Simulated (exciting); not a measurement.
## Core excitons at the Th L₃ edge of BaThO3

Aim: the Th L₃ absorption edge of BaThO3 with the electron–hole interaction treated explicitly, and what each term of the kernel does.

Main program and level: exciting sodium; X-ray absorption, core-level Bethe-Salpeter equation, exchange and statically screened direct term, Tamm-Dancoff, all-electron LAPW+lo LDA.

The database entry behind the starting cell is an old determination (1934), so it need not match the best structure at ambient conditions.

## 1. The structure

The structure is cubic, space group Pm-3m (No. 221). Conventional cell: a = 4.480 Å, b = 4.480 Å, c = 4.480 Å, α = 90.00°, β = 90.00°, γ = 90.00°. Nearest to Th lie 6 O at 2.24 Å. Nearest to Ba lie 12 O at 3.17 Å. Nearest to O lie 2 Th at 2.24 Å and 4 Ba at 3.17 Å. Farther neighbours and most contacts between anions are not listed.

As a file:

```cif
data_structure
_symmetry_space_group_name_H-M 'P 1'
_symmetry_Int_Tables_number 1
_cell_length_a 4.4800
_cell_length_b 4.4800
_cell_length_c 4.4800
_cell_angle_alpha 90.000
_cell_angle_beta 90.000
_cell_angle_gamma 90.000
_cell_volume 89.92
loop_
_atom_site_label
_atom_site_type_symbol
_atom_site_fract_x
_atom_site_fract_y
_atom_site_fract_z
_atom_site_occupancy
Th1 Th 0.50000 0.50000 0.50000 1
Ba2 Ba 0.00000 0.00000 0.00000 1
O3 O 0.50000 0.00000 0.50000 1
O4 O 0.00000 0.50000 0.50000 1
O5 O 0.50000 0.50000 0.00000 1
```

Differences between curves are given as r.m.s. difference over r.m.s. height.

## 2. Ground state

The species files are the program's own, with muffin-tin radii set in the input.

input.xml reads:

```
<input>
  <title>BaThO3</title>
  <structure speciespath="." autormt="false" epslat="1.0e-5">
    <crystal>
      <basevect>8.4659730368 0.0000000000 0.0000000000</basevect>
      <basevect>0.0000000000 8.4659730368 0.0000000000</basevect>
      <basevect>0.0000000000 0.0000000000 8.4659730368</basevect>
    </crystal>
    <species speciesfile="Th.xml" rmt="2.464">
      <atom coord="0.5000000000 0.5000000000 0.5000000000"/>
    </species>
    <species speciesfile="Ba.xml" rmt="2.464">
      <atom coord="0.0000000000 0.0000000000 0.0000000000"/>
    </species>
    <species speciesfile="O.xml" rmt="1.642">
      <atom coord="0.5000000000 0.0000000000 0.5000000000"/>
      <atom coord="0.0000000000 0.5000000000 0.5000000000"/>
      <atom coord="0.5000000000 0.5000000000 0.0000000000"/>
    </species>
  </structure>
  <groundstate do="fromscratch" xctype="LDA_PW" ngridk="3 3 3" rgkmax="7" gmaxvr="14" nempty="8" swidth="0.001" maxscl="100" epsengy="1e-5"/>
</input>
```

Launch:

```
$ OMP_NUM_THREADS=1 mpirun -n 2 exciting
```

Log:

```text
EXCITING SODIUM started
********************************************************************************
* Ground-state run starting from atomic densities                              *
********************************************************************************
+ Starting initialization                                                      +
 Lattice vectors (cartesian) :
      8.4659730368      0.0000000000      0.0000000000
      0.0000000000      8.4659730368      0.0000000000
      0.0000000000      0.0000000000      8.4659730368
 Reciprocal lattice vectors (cartesian) :
      0.7421693029      0.0000000000      0.0000000000
      0.0000000000      0.7421693029      0.0000000000
      0.0000000000      0.0000000000      0.7421693029
 Unit cell volume                           :     606.7791411015
 Brillouin zone volume                      :       0.4087981881
 Species :    1 (Th)
     parameters loaded from                 :    Th.xml
     name                                   :    thorium
     nuclear charge                         :     -90.00000000
     electronic charge                      :      90.00000000
     atomic mass                            :  422979.58060000
     muffin-tin radius                      :       2.46400000
     # of radial points in muffin-tin       :     600
     atomic positions (lattice) :
       1 :   0.00000000  0.00000000  0.00000000
 Species :    2 (Ba)
     parameters loaded from                 :    Ba.xml
     name                                   :    barium
     nuclear charge                         :     -56.00000000
     electronic charge                      :      56.00000000
     atomic mass                            :  250331.80700000
     muffin-tin radius                      :       2.46400000
     # of radial points in muffin-tin       :     600
     atomic positions (lattice) :
       1 :   0.50000000  0.50000000  0.50000000
 Species :    3 (O)
     parameters loaded from                 :    O.xml
     name                                   :    oxygen
     nuclear charge                         :      -8.00000000
     electronic charge                      :       8.00000000
     atomic mass                            :   29165.12203000
     muffin-tin radius                      :       1.64200000
     # of radial points in muffin-tin       :     250
     atomic positions (lattice) :
       1 :   0.00000000  0.50000000  0.00000000
       2 :   0.50000000  0.00000000  0.00000000
       3 :   0.00000000  0.00000000  0.50000000
 Total number of atoms per unit cell        :       5
 Spin treatment                             :    spin-unpolarised
 Number of Bravais lattice symmetries       :      48
 Number of crystal symmetries               :      48
 k-point grid                               :       3    3    3
 Total number of k-points                   :       4
 k-point set is reduced with crystal symmetries
 R^MT_min * |G+k|_max (rgkmax)              :       7.00000000
 Species with R^MT_min                      :       3 (O)
 Maximum |G+k| for APW functions            :       4.26309379
 Maximum |G| for potential and density      :      14.00000000
 G-vector grid sizes                        :      40    40    40
 Total number of G-vectors                  :   28113
 Maximum angular momentum used for
     APW functions                          :       8
     computing H and O matrix elements      :       8
     potential and density                  :       8
     inner part of muffin-tin               :       2
 Total nuclear charge                       :    -170.00000000
 Total electronic charge                    :     170.00000000
 Total core charge                          :     110.00000000
 Total valence charge                       :      60.00000000
 Number of empty states                     :       8
 Total number of valence states             :      39
 Maximum Hamiltonian size                   :     841
 Maximum number of plane-waves              :     796
 Total number of local-orbitals             :      45
 Exchange-correlation type                  :       3
     Perdew-Wang, Phys. Rev. B 45, 13244 (1992)
 Smearing scheme                            :    Gaussian
 Smearing width                             :       0.00100000
 Using multisecant Broyden potential mixing
+ Ending initialization                                                        +
********************************************************************************
* Groundstate module started                                                   *
********************************************************************************
 Output level for this task is set to normal
+ Self-consistent loop started                                                 +
 Density and potential initialised from atomic data
+ SCF iteration number :    1                                                  +
 Total energy                               :    -34882.59045694
 _______________________________________________________________
 Fermi energy                               :         0.26078628
 Kinetic energy                             :     41058.67310271
 Coulomb energy                             :    -75277.60200774
 Exchange energy                            :      -646.96470548
 Correlation energy                         :       -16.69684643
 DOS at Fermi energy (states/Ha/cell)       :         0.00000000
 Electron charges :
     core                                   :       110.00000000
     core leakage                           :         0.00015506
     valence                                :        60.00000000
     interstitial                           :         7.76200048
     charge in muffin-tin spheres :
                  atom     1    Th          :        86.00972726
                  atom     2    Ba          :        52.66267959
                  atom     3     O          :         7.85519756
                  atom     4     O          :         7.85519756
                  atom     5     O          :         7.85519756
     total charge in muffin-tins            :       162.23799952
     total charge                           :       170.00000000
 Estimated fundamental gap                  :         0.22723247
        valence-band maximum at    1      0.0000  0.0000  0.0000
     conduction-band minimum at    1      0.0000  0.0000  0.0000
[... further iterations ...]
| Convergence targets achieved. Performing final SCF iteration                 +
 Total energy                               :    -34881.09041863
 _______________________________________________________________
 Fermi energy                               :         0.33783712
 Kinetic energy                             :     41058.45885779
 Coulomb energy                             :    -75276.76379809
 Exchange energy                            :      -646.12751827
 Correlation energy                         :       -16.65796005
 DOS at Fermi energy (states/Ha/cell)       :         0.00000000
 Electron charges :
     core                                   :       110.00000000
     core leakage                           :         0.00015527
     valence                                :        60.00000000
     interstitial                           :         8.97651328
     charge in muffin-tin spheres :
                  atom     1    Th          :        86.30066134
                  atom     2    Ba          :        52.88357105
                  atom     3     O          :         7.27975144
                  atom     4     O          :         7.27975144
                  atom     5     O          :         7.27975144
     total charge in muffin-tins            :       161.02348672
     total charge                           :       170.00000000
 Estimated fundamental gap                  :         0.10524562
        valence-band maximum at    1      0.0000  0.0000  0.0000
     conduction-band minimum at    1      0.0000  0.0000  0.0000
+ Self-consistent loop stopped                                                 +
 STATE.OUT is written
********************************************************************************
* Groundstate module stopped                                                   *
********************************************************************************
 Total time spent (seconds)                 :       137.43
- CAUTION! Warnings have been written in file WARNING.OUT !                    -
| EXCITING SODIUM stopped                                                      =
```

It took 2.3 min on 2 MPI ranks of Arm Neoverse N1, shared host.

The warnings file holds hints only, no warning.

The mesh shows a gap of 2.86 eV. Core levels (Dirac, from the valence top):

```csv
atom,level,energy (eV)
Th,3s1/2,-5082.6
Th,3p1/2,-4747.0
Th,3p3/2,-3961.1
Th,3d3/2,-3425.1
Th,3d5/2,-3263.8
Th,4s1/2,-1268.7
Th,4p1/2,-1118.7
Th,4p3/2,-915.9
Th,4d3/2,-675.7
Th,4d5/2,-638.2
Th,4f5/2,-322.8
Th,4f7/2,-313.2
Th,5s1/2,-271.3
Th,5p1/2,-214.1
Th,5p3/2,-167.4
```

## 3. A richer basis for the empty states

Each species file gets more local orbitals, built from u and its energy derivative at 0.15 Ha and u at 0.9 Ha.

input.xml is that of step 2.

SPECIES.xml, added lines reads:

```
<lo l="L">  <!-- L = 0, 1, 2, and 3 from Cs on -->
  <wf matchingOrder="0" trialEnergy="0.1500" searchE="false"/>
  <wf matchingOrder="1" trialEnergy="0.1500" searchE="false"/>
  <wf matchingOrder="0" trialEnergy="0.9000" searchE="false"/>
</lo>
```

Launch:

```
$ OMP_NUM_THREADS=1 mpirun -n 2 exciting
```

Log:

```text
EXCITING SODIUM started
********************************************************************************
* Ground-state run starting from atomic densities                              *
********************************************************************************
+ Starting initialization                                                      +
[... lattice and species ...]
 Spin treatment                             :    spin-unpolarised
 Number of Bravais lattice symmetries       :      48
[...]
+ Self-consistent loop stopped                                                 +
 STATE.OUT is written
********************************************************************************
* Groundstate module stopped                                                   *
********************************************************************************
 Total time spent (seconds)                 :       145.77
- CAUTION! Warnings have been written in file WARNING.OUT !                    -
| EXCITING SODIUM stopped                                                      =
[key lines of the parts left out:]
Total energy                               :    -34881.09176800
Fermi energy                               :         0.33808621
```

The job ended after 2.5 min (2 MPI ranks).

Against the first ground state the total energy moves by -7 meV an atom and the gap by 0.00 eV.

(Continued in part 2 of 3.)

[Banner, clock and machine lines of the logs are left out without a mark of their own.]

[Logs are printed without paths, hosts, clocks, repeated set-up lines and the standing remarks that a program may print on its own settings, such as how far it seeks lower states.]

[Hosts, paths, dates, database ids (printed as entryN), source tags and the programs' standing remarks are cut or masked in the printed files.]
